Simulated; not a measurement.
## ZrSe2 (1T monolayer): band gap by G0W0 on PBEsol

Aim: the quasiparticle gap of ZrSe2 (1T monolayer), starting from PBEsol.

Method: PBEsol, then G0W0 on it, plane waves, PAW.

### Step 1. The starting structure

The cell holds 3 atoms: 1 Zr and 2 Se. Its edges and angles: a = 3.711 Å, b = 3.711 Å, c = 29.500 Å, α = 90.0°, β = 90.0°, γ = 120.0°. Vacuum lies along c.

The structure was relaxed with PBEsol-D3(BJ). The runs that relaxed it are not among those shown. The Coulomb interaction is cut off across the vacuum.

The logs state that the PAW files were generated under PBE.

### Step 2. The PBEsol band structure

Levels along a band path and on the mesh show where this functional puts the band edges.

This step: DFT, PBEsol, plane waves, PAW; PAW set soft_1.

File input.yaml:

```yaml
crystal:
  lattice:
    - [3.7111983336, 0.0, 0.0]
    - [-1.8555991668, 3.2139920354, 0.0]
    - [0.0, 0.0, 29.5]
  atoms:
    - { symbol: Zr, position: [0.0, 0.0, 0.5] }
    - { symbol: Se, position: [0.3333333333, 0.6666666667, 0.55371567] }
    - { symbol: Se, position: [0.6666666667, 0.3333333333, 0.44628433] }
  periodic: [true, true, false]
kpoints:
  mp_grid: { grid: [6, 6, 1] }
  band_path:
    path:
      - [0, 0, 0]
      - [0.5, 0, 0]
      - [0.3333333333333, 0.3333333333333, 0]
      - [0, 0, 0]
    npoints: 10
hamiltonian:
  xc: pbesol
  pseudopotentials: { kind: paw, paw: { folder: soft_1 }, xc_functional: pbe }
scf:
  occupations: { method: fermi_dirac, width: 0.02 }
  n_extra_bands: 5
output:
  eigenvalues: true
  write_density: true
  write_potential: true
  elf: true
  volumetric_format: npy
```

Launch:

```console
$ dft run input.yaml --threads 8 --pin off --max-ram 17510MiB --backend cpu --events-out ev --progress --plain --runs-dir out
```

Numbers of over 12 decimals in the logs are rounded to 6 here.

The program printed:

```text
scf.n_extra_bands = 5 over 22 filled bands (N_el = 44.0): the run solves 27 bands
Engine: dft, aarch64-unknown-linux-gnu
Pseudopotentials: kind: paw
Pseudopotential: Zr, paw, valence charge 12, recommended cutoff 420 eV (normal), soft_1/Zr.paw
Pseudopotential: Se, paw, valence charge 16, recommended cutoff 420 eV (normal), soft_1/Se.paw
Functional definition: PBEsol
  exchange = pbesol_x
  correlation = pbesol_c
Crystal: 3 atoms, lattice volume = 351.869 Å³
Basis set: ecut = 420 eV, 6867 PW (Γ)
Bands: 27, of which v1, the nominal top of the filled ones, is band 22 counted from 1 (21 counted from 0)
Symmetry: 12 space group operations
Space group: P-3m1 (ITA 164), of the structure as read, at distance tolerance 7.1e-5 Å
k-points: 7 of 36
Non-local potential: Zr, projectors of the file, l = 0: 3, l = 1: 2, l = 2: 2, l = 3: 1
Non-local potential: Se, projectors of the file, l = 0: 2, l = 1: 2, l = 2: 3, l = 3: 1
PAW form: soft (Blöchl's): semilocal exchange-correlation on the pseudo side does not see the compensation charge
PAW frozen core: Zr, regenerated for the run's functional, and the local potential with it (the file was generated under x = pbe(κ = 0.804, μ = 0.219515), c = pbe(β = 0.066725))
PAW frozen core: Se, regenerated for the run's functional, and the local potential with it (the file was generated under x = pbe(κ = 0.804, μ = 0.219515), c = pbe(β = 0.066725))
PAW one-centre angular grid: Zr, 590 points (default); XC on 64 Gauss nodes
PAW one-centre angular grid: Se, 590 points (default); XC on 64 Gauss nodes
Initial density: superposition of atomic densities (neutral atoms: chi_scale 0, normalization atom)
Initial wavefunctions: pseudopotential atomic-orbital guess
Functional: x = pbesol(κ = 0.804, μ = 0.123457), c = pbesol(β = 0.046)
SCF iter   1: F=—  HF=-14981.542921 eV  |F-HF|=—  |Δ(HF+E_count)|=         —  Δρ=1.72e-2  dr2=1.60e0  ethr=3.10e-3  ⟨swp⟩=14.3  Hψ=1232  notcnv=0
preconditioner: auto → Resta (q_TF=auto, 1.929 Å⁻¹)  ε∞=1.9  [insulator: Δε(μ)=0.795 eV  Ē_g=8.465 eV  σ=0.020 eV  W_gap=1.00  n_scr=18 (ndim 8)  ℏωp=7.9 eV  f_vac=0.760  D(μ)=0.00/eV (n_scr^D=0)  ε∞_Penn≈1.9  vacuum switching on, ρ_ref=5.2e-3 e/Å³]
SCF iter   2: F=—  HF=-14981.059942 eV  |F-HF|=—  |Δ(HF+E_count)|=   4.83e-1  Δρ=6.85e-3  dr2=2.03e-1  ethr=3.10e-3  ⟨swp⟩=3.9  Hψ=409  notcnv=0  defer=6
SCF iter   3: F=—  HF=-14981.038912 eV  |F-HF|=—  |Δ(HF+E_count)|=   2.10e-2  Δρ=3.96e-3  dr2=1.12e-1  ethr=4.62e-4  ⟨swp⟩=3.6  Hψ=377  notcnv=0  defer=6
SCF iter   4: F=—  HF=-14981.023453 eV  |F-HF|=—  |Δ(HF+E_count)|=   1.55e-2  Δρ=1.64e-3  dr2=1.04e-2  ethr=2.54e-4  ⟨swp⟩=3.4  Hψ=292  notcnv=0  defer=6
SCF iter   5: F=—  HF=-14981.023325 eV  |F-HF|=—  |Δ(HF+E_count)|=   1.29e-4  Δρ=3.46e-4  dr2=3.52e-4  ethr=2.36e-5  ⟨swp⟩=3.3  Hψ=347  notcnv=0  defer=6
SCF iter   6: F=—  HF=-14981.023496 eV  |F-HF|=—  |Δ(HF+E_count)|=   1.72e-4  Δρ=1.18e-4  dr2=3.04e-5  ethr=7.99e-7  ⟨swp⟩=3.1  Hψ=394  notcnv=0  defer=6
SCF iter   7: F=—  HF=-14981.023511 eV  |F-HF|=—  |Δ(HF+E_count)|=   1.44e-5  Δρ=2.37e-5  dr2=3.59e-6  ethr=6.90e-8  ⟨swp⟩=2.9  Hψ=310  notcnv=0  defer=6
SCF iter   8: F=—  HF=-14981.023511 eV  |F-HF|=—  |Δ(HF+E_count)|=   1.01e-7  Δρ=9.32e-6  dr2=2.26e-7  ethr=8.16e-9  ⟨swp⟩=2.9  Hψ=273  notcnv=0  defer=6
SCF iter   9: F=-14981.023511 eV  HF=-14981.023511 eV  |F-HF|=1.38e-9  |Δ(HF+E_count)|=   7.23e-8  Δρ=2.16e-6  dr2=7.15e-9  ethr=2.27e-10  ⟨swp⟩=12.7  Hψ=684  notcnv=0
SCF 1 converged in 9 iterations: F = -14981.023511 eV  dr2 = 7.15e-9
  greatest PAW one-centre occupation: 1.000 electrons in one spin orbital (limit 2), on the Se atom at site 2 (counted from 0), in its partial waves of l = 2
NSCF: frozen V_eff on 31 k-points
WARN: The output density's exchange-correlation potential varies sharply where the density is thin. Do not read a vacuum level from v_tot or v_xc, or from such a field of the output density. On a cell that repeats whose density bears no net charge and no dipole along the vacuum's axis use v_es (v_loc + v_h of the components); under efield.dipole_correction with no amplitude use v_es + v_field, which holds any externa [...]
SCF converged after 9 iterations
Free energy (F): -14981.023511 eV
Harris-Foulkes:  -14981.023511 eV  (|F-HF|=1.38e-9)
Internal energy: -14981.023409 eV  (E = F + TS)
E sigma→0 (E₀):  -14981.023460 eV
Entropy (-TS):   -0.000102 eV (-0.034 meV/atom)
Fermi energy:    -5.341571 eV
--- Per-component energies (eV) ---
  E_band       = -1523.078001
  E_kinetic    = 538.670511
  E_local      = -90038.132825  (includes V_loc(G=0)·N_el)
  E_nonlocal   = -631.264129
  E_hartree    = 44722.434160
  E_xc         = -323.628644
  E_vxc        = -364.011356  (∫ρ·V_xc dr)
  E_paw        = -7081.915537  (= ΣΔE_a)
  E_vpaw       = -473.205454  (= ΣTr[D̂ρ^β])
  E_aug_tail   = -0.000769  (compensation charges beyond the density's cutoff)
  E_ewald      = 37830.631199
  E_core_change = 2.182625  (= ΣΔE_core)
  E_smearing   = -0.000102  (= −TS)
  E_closure    = -0.000000  (closes the sum)
  Σ components = -14981.023511   (vs F -14981.023511, Δ=0.00e0)
--- Band table (eV; the first three rows and the last of 7) ---
  k-point 0: bands = [... 18 lower, -8.0686, -6.8202, -5.4556, -5.4556, -4.4337, -4.4337, -3.9203, -0.9445, ... 1 higher]
  k-point 1: bands = [... 18 lower, -7.9491, -7.2053, -6.3376, -6.1916, -4.5154, -3.6166, -3.3779, -1.8471, ... 1 higher]
  k-point 2: bands = [... 18 lower, -8.4023, -7.9381, -6.7974, -6.5871, -5.0212, -2.9926, -2.7630, -1.1121, ... 1 higher]
  k-point 6: bands = [... 18 lower, -9.1310, -7.7740, -7.7740, -7.6357, -3.5866, -3.0686, -3.0686, -0.9549, ... 1 higher]
```

It took 2.1 s on 8 threads of Arm Neoverse V1, shared host; peak memory 0.7 GiB.

The column dr2 measures how far the density is from self-consistency, as an energy; F and HF (Harris–Foulkes) agree once it is small.

This step gave:

```yaml
filled_bands: 22
gap: 0.2362 eV
valence_top_at: Γ
conduction_bottom_at: M
least_direct_gap: 1.022 eV
cell_height: 29.5 Å
thickness_between_outer_atoms: 3.169 Å
ionisation_potential_top_face: 5.456 eV
electron_affinity_top_face: 5.219 eV
```

Over mesh and path the gap is 0.236 eV, from k = Γ to k = (0.500, 0.000, 0.000). The least direct gap found is 1.022 eV, at k = Γ. The program's warnings for this run: xc potential rough in thin density.

Electronic bands along the path, in eV, zero at the top of the highest nominally filled band:

| point | band 19 | band 20 | band 21 | band 22 | band 23 | band 24 | band 25 | band 26 |
| --- | --- | --- | --- | --- | --- | --- | --- | --- |
| Γ | -2.61 | -1.36 | 0.00 | 0.00 | 1.02 | 1.02 | 1.54 | 4.51 |
| halfway | -2.75 | -2.44 | -1.03 | -0.96 | 0.67 | 2.22 | 2.40 | 3.72 |
| M | -2.82 | -2.60 | -1.67 | -1.10 | 0.24 | 2.68 | 3.10 | 4.87 |
| halfway | -2.72 | -2.56 | -2.23 | -1.75 | 1.11 | 2.62 | 2.77 | 4.19 |
| K | -3.68 | -2.32 | -2.32 | -2.18 | 1.87 | 2.39 | 2.39 | 4.50 |
| halfway | -3.07 | -2.22 | -1.90 | -0.96 | 1.29 | 1.70 | 2.79 | 3.76 |
| Γ | -2.61 | -1.36 | 0.00 | 0.00 | 1.02 | 1.02 | 1.54 | 4.51 |

Electrostatic potential energy in the ca plane at fractional y = 0.000, with atoms of Zr within 0.2 Å of it. With pseudopotentials it is smooth inside the atoms' cores, unlike the true potential.

Ten even steps from '0' (-43 eV) to '9' (0 eV), each cell a mean:
```
99999999999999999999872000058999999999999999
99999999999999999999985100378999999999999999
99999999999999999999887655788999999999999999
99999999999999999998888888888899999999999999
99999999999999999998788999888889999999999999
99999999999999999998888888888889999999999999
99999999999999999999888777888899999999999999
99999999999999999999986312578999999999999999
99999999999999999999873000168999999999999999
99999999999999999999861000048999999999999999
```
Columns run along c (16.0 Å, from fractional 0.20 to 0.74 of the cell; values clipped at the 3rd and 97th percentile), rows up along a (3.7 Å). Atoms in or near the plane, at fractional coordinates: Zr at (0.50, 0.00).

Valence density in the ca plane at fractional y = 0.000, with atoms of Zr within 0.2 Å of it. It is the smooth field of the valence electrons, not physical close to the nuclei.

Values in e/Å³, 6 rows by 16 columns, each cell a mean:
```
0.0 0.0 0.0 0.0 0.0 0.0 0.0 0.1 2.3 2.2 0.1 0.0 0.0 0.0 0.0 0.0
0.0 0.0 0.0 0.0 0.0 0.0 0.1 0.2 0.5 0.4 0.2 0.1 0.0 0.0 0.0 0.0
0.0 0.0 0.0 0.0 0.0 0.0 0.1 0.4 0.2 0.2 0.4 0.1 0.0 0.0 0.0 0.0
0.0 0.0 0.0 0.0 0.0 0.0 0.1 0.3 0.2 0.2 0.3 0.1 0.0 0.0 0.0 0.0
0.0 0.0 0.0 0.0 0.0 0.0 0.1 0.2 0.9 0.9 0.2 0.1 0.0 0.0 0.0 0.0
0.0 0.0 0.0 0.0 0.0 0.0 0.0 0.1 2.7 2.7 0.1 0.0 0.0 0.0 0.0 0.0
```
Columns run along c (16.0 Å, from fractional 0.20 to 0.74 of the cell), rows up along a (3.7 Å). Atoms in or near the plane, at fractional coordinates: Zr at (0.50, 0.00).

### Step 3. One-shot GW

G0W0 replaces the xc potential by a self-energy built once from the orbitals of the start. Levels are corrected in the window of bands that the input names, at points of the mesh.

This step: G0W0 on PBEsol, plane waves, PAW; PAW set soft_1.

input.yaml, the sections that differ from step 2:

```yaml
kpoints:
  mp_grid: { grid: [6, 6, 1] }
scf:
  occupations: { method: fixed }
  convergence: { dr2_threshold: 1.0e-10 }
gw:
  n_empty_bands: 518
  ecut_chi: 75.0
  qp_bands: [v2, c2]
  qp_kpoints: band_edges
  screening: { model: contour_deformation }
# crystal, hamiltonian: as in step 2
# output: removed
```

The program printed:

```text
[...]
Crystal: 3 atoms, lattice volume = 351.869 Å³
Basis set: ecut = 420 eV, 6867 PW (Γ)
Bands: 27, of which v1, the nominal top of the filled ones, is band 22 counted from 1 (21 counted from 0)
Symmetry: 12 space group operations
[...]
k-points: 7 of 36
[...]
SCF iter   1: F=—  HF=-14981.545618 eV  |F-HF|=—  |Δ(HF+E_count)|=         —  Δρ=1.72e-2  dr2=1.60e0  ethr=3.10e-3  ⟨swp⟩=6.7  Hψ=820  notcnv=0  defer=20
[...]
SCF iter  11: F=-14981.023496 eV  HF=-14981.023496 eV  |F-HF|=5.46e-11  |Δ(HF+E_count)|=  8.73e-11  Δρ=7.09e-8  dr2=1.95e-11  ethr=1.00e-12  ⟨swp⟩=16.3  Hψ=941  notcnv=0
SCF 1 converged in 11 iterations: F = -14981.023496 eV  dr2 = 1.95e-11
[...]
NSCF: frozen V_eff on 7 k-points
G₀W₀ screening: q 1/7
[... further progress lines ...]
SCF converged after 11 iterations
Free energy (F): -14981.023496 eV
[...]
Internal energy: -14981.023496 eV  (E = F + TS)
E sigma→0 (E₀):  -14981.023496 eV
Fermi energy:    -5.455421 eV
[...]
--- Band table (eV; the first three rows and the last of 7) ---
  k-point 0: bands = [... 18 lower, -8.0686, -6.8200, -5.4554, -5.4554, -4.4337, -4.4337, -3.9203, -0.9444, ... 1 higher]
  k-point 1: bands = [... 18 lower, -7.9490, -7.2052, -6.3375, -6.1915, -4.5154, -3.6166, -3.3779, -1.8471, ... 1 higher]
  k-point 2: bands = [... 18 lower, -8.4022, -7.9380, -6.7973, -6.5869, -5.0212, -2.9926, -2.7630, -1.1121, ... 1 higher]
  k-point 6: bands = [... 18 lower, -9.1309, -7.7739, -7.7739, -7.6355, -3.5867, -3.0686, -3.0686, -0.9549, ... 1 higher]
--- G₀W₀: contour deformation, 8 samples at zero and on the imaginary axis and 2 off it, 36 q-points, 518 empty bands' worth ---
  eigenvalues of the whole cell's RPA ε∞ on this k-mesh (on a slab, of 1 + 4πα/V) = 1.1708, 6.7983, 6.7983; static W/v taken at q = 0 is 0.363911
  bands read: the sum over 540 bands ends inside a degenerate multiplet in 1 slot, whose members it reads at an even weight; the widest, k=0: bands 540 to 541 (counted from 1) at 1/2 each
  gw.qp_kpoints: band_edges: 6 of 7 stored k-points solved, in 1 pass; an edge of the gap read off the rows below is read off those points alone
    valence top: of the k-points left out ik 6 came nearest to being solved in a further pass, in band 22 (counted from 1, as in the quasiparticle table): it holds the edge there only if its correction is more favourable than any solved in that band by at least 2.141 eV; those differ by 0.129 eV
    conduction bottom: of the k-points left out ik 6 came nearest to being solved in a further pass, in band 23 (counted from 1, as in the quasiparticle table): it holds the edge there only if its correction is more favourable than any solved in that band by at least 1.633 eV; those differ by 0.114 eV
    ik  band        ε_KS         Σx   Σc(E_QP)       V_xc       Z   E_QP_lin       E_QP  E_QP is
     0    21     -5.4554   -17.4914     1.3612   -15.8684  0.6869    -5.7217    -5.7173  root
     0    22     -5.4554   -17.4914     1.3612   -15.8684  0.6869    -5.7217    -5.7173  root
     0    23     -4.4337   -10.6533    -4.8294   -16.1041  0.6707    -3.7742    -3.8124  root
     0    24     -4.4337   -10.6533    -4.8294   -16.1041  0.6707    -3.7742    -3.8124  root
     1    21     -6.3375   -16.8339     1.8964   -14.5795  0.6735    -6.7061    -6.6955  root
     1    22     -6.1915   -16.7885     1.1579   -15.4083  0.6778    -6.4171    -6.4138  root
     1    23     -4.5154   -10.3827    -4.5664   -15.5146  0.6724    -3.9203    -3.9498  root
     1    24     -3.6166   -11.2210    -4.8447   -16.6315  0.6570    -3.0189    -3.0508  root
     2    21     -6.7973   -17.1342     2.0786   -14.7143  0.6583    -7.1478    -7.1385  root
     2    22     -6.5869   -17.2068     1.6965   -15.2056  0.6725    -6.8990    -6.8917  root
     2    23     -5.0212   -10.0563    -4.1998   -14.7754  0.6800    -4.4793    -4.5019  root
     2    24     -2.9926   -10.9453    -5.6947   -17.2804  0.6459    -2.3099    -2.3523  root
     3    21     -7.1275   -17.0563     2.2468   -14.4249  0.6552    -7.5258    -7.5121  root
     3    22     -6.5542   -17.4717     1.9192   -15.2063  0.6738    -6.9096    -6.9004  root
     3    23     -5.2194   -10.2503    -4.0042   -14.7614  0.6810    -4.6925    -4.7125  root
     3    24     -2.7730   -11.1096    -6.1329   -17.9390  0.6337    -2.0293    -2.0766  root
     4    21     -7.3576   -16.8168     1.7482   -14.8337  0.6554    -7.5959    -7.5924  root
     4    22     -6.4126   -17.3214     1.9671   -15.0110  0.6702    -6.7653    -6.7559  root
     4    23     -4.1663   -10.1995    -4.9435   -15.7164  0.6605    -3.5640    -3.5929  root
     4    24     -3.7600   -10.5311    -4.4211   -15.4519  0.6644    -3.2392    -3.2603  root
     5    21     -7.6796   -17.0745     2.1667   -14.6118  0.6468    -7.9825    -7.9756  root
     5    22     -7.1009   -17.2338     2.2149   -14.6672  0.6548    -7.4633    -7.4525  root
     5    23     -4.2918   -10.4961    -4.4131   -15.4209  0.6686    -3.7553    -3.7800  root
     5    24     -3.1161   -10.5177    -5.4013   -16.5164  0.6481    -2.4840    -2.5185  root
```

Wall time 2.5 min (8 threads); peak memory 5.3 GiB.

This step gave:

```yaml
bands_summed: 540
plane_waves_in_the_screening_matrix: 539
q_points_in_the_mesh: 36
g0w0_gap_over_the_corrected_points: 1.005 eV
k_of_the_valence_top: 0, 0, 0
k_of_the_conduction_bottom: 0, -0.5, 0
starting_gap_on_the_mesh: 0.2360 eV
z_at_the_valence_top: 0.6869
z_at_the_conduction_bottom: 0.6810
least_direct_g0w0_gap_over_the_corrected_points: 1.905 eV
```

Over 6 of 7 irreducible mesh points the G0W0 gap is 1.005 eV, from k = Γ to k = (0.000, -0.500, 0.000). The PBEsol gap of this run on the mesh is 0.236 eV. The two states that bound the G0W0 gap lie that far apart at the start, so the correction of the gap is 1.005 − 0.236 = +0.769 eV. The start of this run differs from the step before in occupations.

Labels follow the order of the start: v1 is the top filled band, c1 the lowest empty one; levels that stay degenerate share a row, the window can cut a multiplet, doubted levels are not marked in this list, bands outside the window were not corrected, and the list may be a part of the corrected levels. The levels before and after the correction (eV, zero at the valence-band top of each column):

|  | conduction bottom | valence top |
| --- | --- | --- |
| Kohn-Sham | 0.24 | 0.00 |
| G0W0 | 1.00 | 0.00 |

|  | level | occupation | energy (eV) |
| --- | --- | --- | --- |
| Kohn-Sham | Γ v2-v1 | 2 | 0.000 |
| Kohn-Sham | Γ c1-c2 | 0 | 1.022 |
| Kohn-Sham | (0 -0.5 0) v2 | 2 | -1.672 |
| Kohn-Sham | (0 -0.5 0) v1 | 2 | -1.099 |
| Kohn-Sham | (0 -0.5 0) c1 | 0 | 0.236 |
| Kohn-Sham | (0 -0.5 0) c2 | 0 | 2.682 |
| G0W0 | Γ v2-v1 | 2 | 0.000 |
| G0W0 | Γ c1-c2 | 0 | 1.905 |
| G0W0 | (0 -0.5 0) v2 | 2 | -1.795 |
| G0W0 | (0 -0.5 0) v1 | 2 | -1.183 |
| G0W0 | (0 -0.5 0) c1 | 0 | 1.005 |
| G0W0 | (0 -0.5 0) c2 | 0 | 3.641 |

The parts of the quasiparticle energy for the two states that bound the G0W0 gap, in eV on the run's own scale (QP = start + Σx + Σc − Vxc, with Σc at the quasiparticle energy):

| edge | k | band | start | Σx | Σc | Vxc | Z | QP |
| --- | --- | --- | --- | --- | --- | --- | --- | --- |
| valence top | Γ | 21 | −5.455 | −17.491 | 1.361 | −15.868 | 0.687 | −5.717 |
| conduction bottom | (0.000, -0.500, 0.000) | 23 | −5.219 | −10.250 | −4.004 | −14.761 | 0.681 | −4.713 |

(Continued in part 2 of 2.)

[Paths, hosts, dates, memory and timing lines, banners, echoed tables and standing remarks are left out of the program output.]

[Logs are printed without paths, hosts, clocks, repeated set-up lines and the standing remarks that a program may print on its own settings, such as how far it seeks lower states.]

[Runs of the session that timed out or met a known fault of the program may be left out.]

[Cells called generated may have been cut or substituted from an entry of the Crystallography Open Database or the Materials Project.]

[Hosts, paths, dates, database ids (printed as entryN), source tags and the programs' standing remarks are cut or masked in the printed files.]
